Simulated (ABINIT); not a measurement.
InSnH3 (Pm-3m): zone-centre phonons. It takes space group Pm-3m (No. 221, cubic). Conventional cell: a = 4.086 Å, b = 4.086 Å, c = 4.086 Å, α = 90.00°, β = 90.00°, γ = 90.00°. In has 12 H at 2.89 Å nearest. Sn has 6 H at 2.04 Å nearest. Nearest to H lie 2 Sn at 2.04 Å. Farther neighbours are not listed. The calculation used DFT LDA, scalar-relativistic, plane waves, HGH norm-conserving pseudopotentials in ABINIT 10.8.3, with cutoff 43 Ha, 6×6×6 k-mesh, ecutsm 3 Ha, nonlocal form spherical harmonics, methfessel-paxton occupations, smearing width 0.01 Ha, q point (0, 0, 0), tolvrs 1.00e-10 in one of its runs. The space group after relaxation is Pm-3m, the volume per atom is 13.6 Å³ and the highest optical zone-centre mode (no LO-TO term) is 265.7 cm⁻¹. The lowest optical zone-centre mode is -334.3 cm⁻¹. For “imaginary optical modes at the zone centre (no q mesh in this session)” the answer is yes. At the LDA level the optical modes of InSnH3 (Pm-3m) at the zone centre run from 334i to 266 cm⁻¹, so the structure is a saddle point, with 3 modes beyond 10i cm⁻¹ there. These are harmonic frequencies at zero temperature: anharmonic shifts and linewidths and thermal expansion are left out. The structure was built from a prototype and need not be the compound's stable phase. The program's warnings: Pseudopotential file pspxc: 1, not equal TO input ixc: 7 
. The HGH files keep few electrons and have no core correction, which is cheap but rough for In and Sn. In a metal the frequencies hang on the k mesh and the smearing, most of all near Kohn anomalies.

Wall times in the study that this comes from, which may hold more runs than are used here (ABINIT, LDA, InSnH3, 5 atoms), on shared hosts:

| run | k-mesh | cutoff | hardware | runs | wall time |
| --- | --- | --- | --- | --- | --- |
| single point | 4×4×4 | 43 Ha | 2 MPI ranks of AMD EPYC 7B13 (Zen 3) | 1 | 12 s |
| relax cell and atoms | 4×4×4 | 34.4 Ha | 2 MPI ranks of AMD EPYC 7B13 (Zen 3) | 2 | 8.6 to 75 s each |
| relax cell and atoms | 6×6×6 | 43 Ha | 2 MPI ranks of AMD EPYC 7B13 (Zen 3) | 1 | 61 s |
| single point | 6×6×6 | 43 Ha | 2 MPI ranks of AMD EPYC 7B13 (Zen 3) | 1 | 18 s |
| zone-centre linear response | 6×6×6 | 43 Ha | 2 MPI ranks of AMD EPYC 7B13 (Zen 3) | 1 | 2.1 min |
| zone-centre analysis | 6×6×6 | 43 Ha | 1 thread of AMD EPYC 7B13 (Zen 3) | 1 | 0.66 s |

Each time is that of one step. Some steps read the files of earlier runs, which need not all be listed here.

[Hosts, paths, dates, database ids (printed as entryN), source tags and the programs' standing remarks are cut or masked in the printed files.]
